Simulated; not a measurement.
## Zn2C (model cell, started as antifluorite): the cell at rest

It takes space group Fm-3m (No. 225, cubic). The conventional cell has a = 5.130 Å, b = 5.130 Å, c = 5.130 Å, α = 90.00°, β = 90.00°, γ = 90.00°. Nearest to C lie 8 Zn at 2.22 Å. Nearest to Zn lie 4 C at 2.22 Å. Farther neighbours are not listed.

```xyz
3
Lattice="0.0000 2.5650 2.5650 2.5650 0.0000 2.5650 2.5650 2.5650 0.0000" Properties=species:S:1:pos:R:3 pbc="T T T"
C     0.0000    0.0000    0.0000
Zn    1.2825    1.2825    1.2825
Zn    3.8476    3.8476    3.8476
```

```
method                                       : DFT PBEsol, scalar-relativistic, plane waves, PAW
program                                      : unnamed code
settings of one run                          : cutoff 420 eV, 12×12×12 k-mesh, Methfessel-Paxton occupations, smearing width 0.15 eV
cost                                         : 4 runs, 5.9 s in all on 4 threads of AMD EPYC 9R45, shared host (the runs of this entry)
notes                                        : The structure was built from a prototype and need not be the compound’s stable phase. The starting cell was built on a prototype and not taken from a measurement, so the phase need not exist.
space group after relaxation (within 0.01 Å) : Fm-3m
lattice constant a                           : 5.130 Å
lattice constant b                           : 5.130 Å
lattice constant c                           : 5.130 Å
volume per atom                              : 11.3 Å³
```

The forces vanish by symmetry and the pressure is -0.001 GPa, within the tolerances set. The cell now holds 11.25 Å³/atom. The relaxation keeps the symmetry of its start, so it says nothing on stability against lower symmetry.

[Logs are printed without paths, hosts, clocks, repeated set-up lines and the standing remarks that a program may print on its own settings, such as how far it seeks lower states.]

[Hosts, paths, dates, database ids (printed as entryN), source tags and the programs' standing remarks are cut or masked in the printed files.]
